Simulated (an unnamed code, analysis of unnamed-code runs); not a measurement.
# Si (Fd-3m):O_Si (A centre) (0), local modes and isotope shifts

Which modes are local to O_Si (A centre) in Si (Fd-3m), and how do they shift with mass?

Main program and level: unnamed code; plane-wave PAW DFT, PBE; finite-displacement force constants among the atoms nearest to a defect, the others at rest.

**1. The structure**

The cell holds 64 atoms: 63 Si and 1 O. Its edges and angles: a = 10.940 Å, b = 10.940 Å, c = 10.940 Å, α = 90.0°, β = 90.0°, γ = 90.0°. It derives from Si (space group Fd-3m). Nearest the centre at fractional (0.500, 0.500, 0.500): O57 at 0.96 Å, Si23 at 2.17 Å, Si16 at 2.18 Å, Si38 at 2.55 Å, Si61 at 2.56 Å, Si50 at 3.65 Å, Si42 at 3.66 Å, Si34 at 3.84 Å.

The cell's shortest repeat is 10.9 Å.

**2. Vibrational modes, charge 0**

Forces under small displacements give the force constants. A mode that lives on the defect needs only the atoms around it, at up to six displacements each.

The 14 atoms nearest to the defect's starting centre are displaced in turn, the others stay at rest.

The choice cuts a shell of neighbours at 3.92 Å, so modes on the outermost atoms depend on the cut, which can also split degenerate modes.

phon.q0/input.yaml

```yaml
crystal:
  lattice:
    - [10.93964194, 0.0, 0.0]
    - [0.0, 10.93964194, 0.0]
    - [0.0, 0.0, 10.93964194]
  atoms:
    - { symbol: Si, position: [0.00293851504, 0.00019007216, 0.00104009827] }
    - { symbol: Si, position: [0.0013724959, 0.2474522301, 0.24829934507] }
    - { symbol: Si, position: [0.255229184, -0.00125364089, 0.25054598063] }
    - { symbol: Si, position: [0.25523750954, 0.24968169983, -0.00044119823] }
    - { symbol: Si, position: [0.13051397799, 0.12396551018, 0.12480168364] }
    - { symbol: Si, position: [0.12420840304, 0.37264507204, 0.37350091658] }
    - { symbol: Si, position: [0.37829405106, 0.1254208589, 0.37587708354] }
    - { symbol: Si, position: [0.37826767577, 0.37509685237, 0.12620407303] }
    - { symbol: Si, position: [0.00528904828, 0.00021422712, 0.50105853432] }
    - { symbol: Si, position: [0.00429421867, 0.25015732887, 0.75105622885] }
    - { symbol: Si, position: [0.25528513038, 0.00161864798, 0.75150654523] }
    - { symbol: Si, position: [0.25131898524, 0.25078133127, 0.498177403] }
    - { symbol: Si, position: [0.13040560065, 0.12587997011, 0.6269569287] }
    - { symbol: Si, position: [0.13035237622, 0.37428706829, 0.87536832499] }
    - { symbol: Si, position: [0.38137356612, 0.13107135589, 0.87013944713] }
    - { symbol: Si, position: [0.37002248611, 0.39393399427, 0.60728468148] }
    - { symbol: Si, position: [0.00528051221, 0.50020339037, 0.00104915062] }
    - { symbol: Si, position: [0.00427167904, 0.75025440622, 0.25097529553] }
    - { symbol: Si, position: [0.25125333003, 0.49732996388, 0.25157043667] }
    - { symbol: Si, position: [0.25526858238, 0.75069163637, 0.0024492001] }
    - { symbol: Si, position: [0.1303786458, 0.62614523913, 0.12670860723] }
    - { symbol: Si, position: [0.13033319561, 0.87451035453, 0.37510870102] }
    - { symbol: Si, position: [0.36993237949, 0.60640649711, 0.39476202274] }
    - { symbol: Si, position: [0.38132851022, 0.86931678143, 0.13192263015] }
    - { symbol: Si, position: [0.00287004427, 0.50020640841, 0.50102342169] }
    - { symbol: Si, position: [0.0014228884, 0.75293366628, 0.75377165726] }
    - { symbol: Si, position: [0.25131951231, 0.50298124038, 0.75043739483] }
    - { symbol: Si, position: [0.25128566592, 0.74958738068, 0.50381030479] }
    - { symbol: Si, position: [0.12425250901, 0.62769139209, 0.62855524728] }
    - { symbol: Si, position: [0.13054848512, 0.87645445418, 0.87726681664] }
    - { symbol: Si, position: [0.37830964637, 0.62533757202, 0.87575531455] }
    - { symbol: Si, position: [0.37828970215, 0.87496478258, 0.62610412233] }
    - { symbol: Si, position: [0.50200162487, 0.00017053925, 0.00102185238] }
    - { symbol: Si, position: [0.50265199768, 0.25158617352, 0.25235675337] }
    - { symbol: Si, position: [0.75156872272, -0.0017290079, 0.25175182275] }
    - { symbol: Si, position: [0.75161003414, 0.25091770863, -0.00088103009] }
    - { symbol: Si, position: [0.62964324765, 0.12562678431, 0.12644067292] }
    - { symbol: Si, position: [0.64021712388, 0.36817722433, 0.3689615998] }
    - { symbol: Si, position: [0.87905378296, 0.12253095381, 0.37456308021] }
    - { symbol: Si, position: [0.87906255209, 0.37374886751, 0.12341163471] }
    - { symbol: Si, position: [0.50301044501, 0.00020080998, 0.50101009339] }
    - { symbol: Si, position: [0.5001086253, 0.26386011915, 0.73736771271] }
    - { symbol: Si, position: [0.75160429414, 0.00207916759, 0.75029000735] }
    - { symbol: Si, position: [0.75585686586, 0.24885439523, 0.50086112154] }
    - { symbol: Si, position: [0.62676598178, 0.12807201996, 0.62475038042] }
    - { symbol: Si, position: [0.62677968882, 0.37647273723, 0.87312983291] }
    - { symbol: Si, position: [0.8783080379, 0.12565009076, 0.87555626944] }
    - { symbol: Si, position: [0.87942548417, 0.37482292358, 0.62636421919] }
    - { symbol: Si, position: [0.50301023796, 0.50020600253, 0.00101353631] }
    - { symbol: Si, position: [0.50004921232, 0.73652425943, 0.26470837409] }
    - { symbol: Si, position: [0.75586469378, 0.50007917573, 0.24966699252] }
    - { symbol: Si, position: [0.75156993352, 0.74945265242, 0.00292654951] }
    - { symbol: Si, position: [0.62672502132, 0.62393083372, 0.12893174605] }
    - { symbol: Si, position: [0.62673633563, 0.87227928683, 0.37729045007] }
    - { symbol: Si, position: [0.8794300856, 0.6255498273, 0.37563472246] }
    - { symbol: Si, position: [0.87825903057, 0.87472626992, 0.12648120746] }
    - { symbol: O, position: [0.41202660053, 0.50038390498, 0.5012119575] }
    - { symbol: Si, position: [0.50269620836, 0.74882220584, 0.74958187083] }
    - { symbol: Si, position: [0.75587495462, 0.50034144314, 0.75233309763] }
    - { symbol: Si, position: [0.75590829728, 0.75157193085, 0.50112825019] }
    - { symbol: Si, position: [0.64025935654, 0.63218634326, 0.63294857686] }
    - { symbol: Si, position: [0.62962900293, 0.87474954091, 0.87556932605] }
    - { symbol: Si, position: [0.87907343758, 0.62665124978, 0.87864650445] }
    - { symbol: Si, position: [0.87909690297, 0.87780304644, 0.6274822405] }
  host:
    repeats: [2, 2, 2]
    atoms:
      - { symbol: Si, position: [0.0, 0.0, 0.0] }
      - { symbol: Si, position: [0.0, 0.5, 0.5] }
      # ... 6 more atoms of the perfect host
basis:
  ecutwfc: 420
  xc_grid: 2
hamiltonian:
  xc: pbe
kpoints:
  mp_grid: { grid: [1, 1, 1] }
scf:
  occupations: { method: fermi_dirac, width: 0.01 }
  max_iter: 80
output: {}
checkpoint:
  read: "../q0.relax_smeared.run"
  write: "../phon.q0.run"
  compress: false
  write_wavefunctions: false
  write_every: 100000
phonons:
  supercell: [1, 1, 1]
  displaced_sites: [11, 15, 18, 22, 26, 27, 33, 37, 41, 49, 50, 56, 57, 60]
```

Command:

```
$ dft run input.yaml --threads 4 --pin off --max-ram 8478MiB --backend cpu --events-out ev --progress --plain --runs-dir out
```

Numbers of over 12 decimals in the logs are rounded to 6 here.

The log of the run:

```text
[... repeated set-up lines and file paths are left out, and long positions are rounded to six places ...]
Engine: dft, aarch64-unknown-linux-gnu
Pseudopotentials: kind: paw
Pseudopotential: Si, paw, valence charge 4, recommended cutoff 420 eV (normal), Si.paw
Pseudopotential: O, paw, valence charge 6, recommended cutoff 420 eV (normal), O.paw
Functional definition: PBE
  parameter kappa = 0.804
  parameter beta = 0.066725
  exchange = pbe_x(kappa = kappa, mu = beta*pi^2/3)
  correlation = pbe_c(beta = beta)
Crystal: 64 atoms, lattice volume = 1309.210 Å³
Basis set: ecut = 420 eV, 25677 PW (Γ), exchange–correlation on 150×150×150 points (8 copies of the dense FFT grid, shifted against one another)
Bands: 193, of which v1, the nominal top of the filled ones, is band 129 counted from 1 (128 counted from 0)
Symmetry: 1 space group operations
k-points: 1
Non-local potential: Si, projectors of the file, l = 0: 2, l = 1: 2, l = 2: 2
Non-local potential: O, projectors of the file, l = 0: 2, l = 1: 2, l = 2: 1
PAW form: soft (Blöchl's): semilocal exchange-correlation on the pseudo side does not see the compensation charge
PAW one-centre angular grid: Si, 110 points (default); XC on 64 Gauss nodes
PAW one-centre angular grid: O, 110 points (default); XC on 64 Gauss nodes
Initial density: read from a saved state, or passed on in memory by an earlier SCF of this step, an earlier step, the calling program or the single point that the run made first
Initial wavefunctions: those read from a saved state, or passed on in memory by an earlier step or the calling program
Functional: x = pbe(κ = 0.804, μ = 0.219515), c = pbe(β = 0.066725)
iter 1 solved again at ethr=2.45e-11 eV; its pass at ethr=3.10e-3 eV (dr2=6.33e-8 eV) is discarded
SCF iter   1: F=—  HF=-40616.021146 eV  |F-HF|=—  |Δ(HF+E_count)|=         —  Δρ=1.84e-6  dr2=6.32e-8  ethr=2.45e-11  ⟨swp⟩=1.0  Hψ=536  notcnv=0
preconditioner: auto → Resta (q_TF=auto, 2.081 Å⁻¹)  ε∞=5.4  [insulator: Δε(μ)=0.662 eV  Ē_g=7.795 eV  σ=0.010 eV  W_gap=1.00  n_scr=202 (ndim 8)  ℏωp=16.4 eV  f_vac=0.000  D(μ)=0.00/eV (n_scr^D=0)  ε∞_Penn≈5.4]
SCF iter   2: F=—  HF=-40616.021146 eV  |F-HF|=—  |Δ(HF+E_count)|=   2.00e-8  Δρ=1.18e-6  dr2=2.79e-8  ethr=2.45e-11  ⟨swp⟩=2.0  Hψ=261  notcnv=0
SCF iter   3: F=—  HF=-40616.021146 eV  |F-HF|=—  |Δ(HF+E_count)|=   2.06e-8  Δρ=7.30e-7  dr2=7.32e-9  ethr=1.08e-11  ⟨swp⟩=2.0  Hψ=322  notcnv=0
SCF iter   4: F=—  HF=-40616.021146 eV  |F-HF|=—  |Δ(HF+E_count)|=  5.89e-10  Δρ=1.67e-7  dr2=3.58e-10  ethr=2.84e-12  ⟨swp⟩=2.0  Hψ=320  notcnv=0
SCF iter   5: F=-40616.021146 eV  HF=-40616.021146 eV  |F-HF|=0.00e0  |Δ(HF+E_count)|=  1.89e-10  Δρ=3.69e-8  dr2=2.04e-11  ethr=1.00e-12  ⟨swp⟩=4.0  Hψ=719  notcnv=0
SCF 1 converged in 5 iterations: F = -40616.021146 eV  dr2 = 2.04e-11
[...]
SCF 2 converged in 8 iterations: F = -40616.021110 eV  dr2 = 1.58e-12
[...]
SCF 3 converged in 7 iterations: F = -40616.021101 eV  dr2 = 5.96e-12
[...]
SCF 4 converged in 9 iterations: F = -40616.021118 eV  dr2 = 3.78e-13
[...]
SCF 5 converged in 8 iterations: F = -40616.021092 eV  dr2 = 1.58e-12
[...]
SCF 6 converged in 9 iterations: F = -40616.021112 eV  dr2 = 7.46e-13
[...]
SCF 7 converged in 8 iterations: F = -40616.021093 eV  dr2 = 2.11e-12
[...]
SCF 8 converged in 8 iterations: F = -40616.021099 eV  dr2 = 5.95e-12
[...]
SCF 9 converged in 7 iterations: F = -40616.021112 eV  dr2 = 5.38e-12
[...]
SCF 10 converged in 9 iterations: F = -40616.021107 eV  dr2 = 6.30e-13
[...]
SCF 11 converged in 8 iterations: F = -40616.021098 eV  dr2 = 1.96e-12
[...]
SCF 12 converged in 9 iterations: F = -40616.021100 eV  dr2 = 4.52e-13
[...]
SCF 13 converged in 8 iterations: F = -40616.021111 eV  dr2 = 1.67e-12
[...]
SCF 14 converged in 8 iterations: F = -40616.021107 eV  dr2 = 2.08e-12
[...]
SCF 81 converged in 8 iterations: F = -40616.021119 eV  dr2 = 1.85e-12
[...]
SCF 82 converged in 9 iterations: F = -40616.021106 eV  dr2 = 6.53e-13
[...]
SCF 83 converged in 7 iterations: F = -40616.021101 eV  dr2 = 5.40e-12
[...]
SCF 84 converged in 9 iterations: F = -40616.021095 eV  dr2 = 8.60e-13
[...]
SCF 85 converged in 7 iterations: F = -40616.021118 eV  dr2 = 5.99e-12
SCF converged after 5 iterations
Free energy (F): -40616.021146 eV
Harris-Foulkes:  -40616.021146 eV  (|F-HF|=0.00e0)
Internal energy: -40616.021146 eV  (E = F + TS)
E sigma→0 (E₀):  -40616.021146 eV
Fermi energy:    6.258164 eV
--- Per-component energies (eV) ---
  E_band       = 219.052801
  E_kinetic    = 2713.130228
  E_local      = -2426.219298  (includes V_loc(G=0)·N_el)
  E_nonlocal   = 1672.897075
  E_hartree    = 739.355912
  E_xc         = -3540.446027
  E_vxc        = -3026.065466  (∫ρ·V_xc dr)
  E_paw        = -32464.702790  (= ΣΔE_a)
  E_vpaw       = -193.404432  (= ΣTr[D̂ρ^β])
  E_aug_tail   = 0.002851  (compensation charges beyond the density's cutoff)
  E_ewald      = -7310.039096
  E_smearing   = -0.000000  (= −TS)
  E_closure    = -0.000000  (closes the sum)
  Σ components = -40616.021146   (vs F -40616.021146, Δ=0.00e0)
--- Forces (eV/Å), atoms counted from 1 ---
  atom   1  Si    -0.00015845     0.00057059    -0.00050627
  atom   2  Si    -0.00746739    -0.00627785    -0.00534447
  [... 9 atoms left out ...]
  atom  12  Si     0.00049898     0.00085546     0.00553182
  [... 3 atoms left out ...]
  atom  16  Si    -0.00209673    -0.00068601     0.00081039
  [... 2 atoms left out ...]
  atom  19  Si     0.00164167     0.00520023     0.00388363
  [... 3 atoms left out ...]
  atom  23  Si     0.00229454     0.00371553    -0.00181517
  [... 10 atoms left out ...]
  atom  34  Si     0.00459727    -0.00139937    -0.00115343
  [... 3 atoms left out ...]
  atom  38  Si     0.00049855     0.00094075     0.00302946
  [... 3 atoms left out ...]
  atom  42  Si     0.00124194    -0.00515573     0.00335467
  [... 7 atoms left out ...]
  atom  50  Si    -0.00017912     0.00220037    -0.00493011
  [... 6 atoms left out ...]
  atom  57  O      0.00120326    -0.00410818    -0.00270788
  [... 3 atoms left out ...]
  atom  61  Si    -0.00212926     0.00070916     0.00155314
  [... 3 atoms left out ...]
  max |Σ_I F_I| component: 9.15e-7 eV/Å
--- Band table (eV) ---
  k-point 0: bands = ["-14.0779", "-5.8168", "-4.8581", "-4.8315", [... 185 left out ...] "10.3983", "10.6572", "10.6578", "10.6735"]
--- Phonons: 84 displaced members + reference (amplitude 0.0025 Å, Σ member SCF iterations 677) ---
  symmetry images taken by strict's conditions (phonons.symmetry_images: auto; settled by no image being taken that strict refuses)
  force constants formed among 14 of 64 sites (Si 11, Si 15, Si 18, Si 22, Si 26, Si 27, Si 33, Si 37, Si 41, Si 49, Si 50, O 56, Si 57, Si 60); the other 50 at rest. The modes move the named sites alone.
  the frequencies, the zero-point energy and the sums are of the block with the acoustic sum rule laid on its rows. Row sums over every site: 1.6e-4 eV/Å² at the most
  transpose residual: 8.4e-5 eV/Å²
  largest component of a force at the reference: 5.5e-3 eV/Å on a named site, 7.5e-3 eV/Å on a site at rest
  frequencies among the named sites at Γ of the cell (cm⁻¹): 106.81 129.55 144.07 152.19 158.78 188.95 208.35 210.37 224.25 230.58 248.82 287.62 304.69 313.36 326.49 332.40 338.33 340.50 342.77 345.61 346.73 347.82 350.51 353.18 356.68 359.99 360.60 364.45 [...]
  unstable modes among the named sites: 0
  frequencies as built, with no sum rule (cm⁻¹): 106.81 129.55 144.07 152.19 158.78 188.95 208.35 210.37 224.25 230.58 248.82 287.62 304.69 313.36 326.49 332.40 338.33 340.50 342.77 345.61 346.73 347.82 350.52 353.18 356.68 359.99 360.60 364.45 366.32 369.11 [...]
  zero-point energy: 0.872519 eV/cell   skipped modes (ω ≤ 0): 0
  not written: the harmonic force-constant file, the file of eigenvectors (these modes' are written with the force constants), the density of states and the dispersion, which are of every site
```

Wall time 9.3 min (4 threads of Arm Neoverse V2, shared host); peak memory 1.2 GiB.

In the SCF lines HF is the Harris–Foulkes energy and dr2 the Hartree energy of the density residual, in eV; the loop may stop once dr2 is under the threshold and the program's other checks hold. Hψ counts applications of the Hamiltonian.

Frequencies (cm⁻¹): 107, 130, 144, 152, 159, 189, 208, 210, 224, 231, 249, 288, 305, 313, 326, 332, 338, 340, 343, 346, 347, 348, 351, 353, 357, 360, 361, 364, 366, 369, 370, 371, 386, 424, 427, 433, 442, 469, 471, 474, 510, 786.

The highest modes, neighbours within 0.3 cm⁻¹ together, with the atoms that hold the largest share of the mass-weighted motion:

```
mode (cm⁻¹)  modes   mostly on  share
        786      1         O57   0.77
        510      1  2 Si atoms   0.86
        474      1  6 Si atoms   0.95
        471      1  4 Si atoms   0.97
        469      1  6 Si atoms   0.96
        442      1  2 Si atoms   0.98
        433      1  4 Si atoms   0.96
        427      1  8 Si atoms   0.94
        424      1  8 Si atoms   0.97
        386      1  2 Si atoms   0.96
        371      1  5 Si atoms   0.89
        370      1  6 Si atoms   0.87
```

Displacements in the mode at 786 cm⁻¹, the longest set to 1:

```
atom      x      y      z
 O57   0.00   0.71  -0.71
Si23   0.09  -0.19   0.19
Si16  -0.09  -0.19   0.19
Si27   0.00  -0.02   0.01
Si28   0.00  -0.01   0.02
Si12   0.00  -0.01   0.02
Si19   0.00  -0.02   0.01
```

The same force constants with one atom's mass changed (harmonic; one of equivalent atoms and modes; a selection: the three modes with most weight on each atom were tried, and rows pass where the shift fits the atom's share).

```
atom  mass (u)  new mass (u)  mode (cm⁻¹)  with the new mass (cm⁻¹)  old over new
 O57    15.999        17.999          786                       752         1.046
 O57    15.999        17.999          159                       155         1.027
 O57    15.999        17.999          130                       126         1.029
Si23    28.085        29.974          510                       503         1.014
Si23    28.085        29.974          208                       206         1.009
Si23    28.085        29.974          152                       150         1.011
```

**3. What came out**

```
atoms displaced      : 14
highest modes        : 786, 510, 474, 471 cm⁻¹
highest mode lies on : O57, share 0.77
```

The highest mode among the displaced atoms lies at 786 cm⁻¹, with a share of 0.77 on O57. More than 3 % above the host's highest zone-centre mode (503 cm⁻¹, from a linear-response run of the host's unit cell, which may be at another functional or a lower cutoff, so it is good to some per cent) lie 786 cm⁻¹ (O57). A mode above the host's spectrum can't spread into the crystal, and holding atoms can only lower the highest mode, so that one is local unless the host has higher modes off the zone centre. In the relaxed cell the nearest neighbours of O57 are Si23 at 1.71 Å, Si16 at 1.71 Å and Si61 at 3.22 Å. Limits: harmonic modes at zero temperature, the far atoms held, one cell of 64 atoms sampled at the zone centre, and PBE's own bond lengths, which move frequencies by a few per cent.

[Logs are printed without paths, hosts, clocks, repeated set-up lines and the standing remarks that a program may print on its own settings, such as how far it seeks lower states.]

[Hosts, paths, dates, database ids (printed as entryN), source tags and the programs' standing remarks are cut or masked in the printed files.]

[For some hosts the program warned that the k-mesh of the response run may be too coarse for force constants and the static dielectric constant; such warnings are not shown here.]
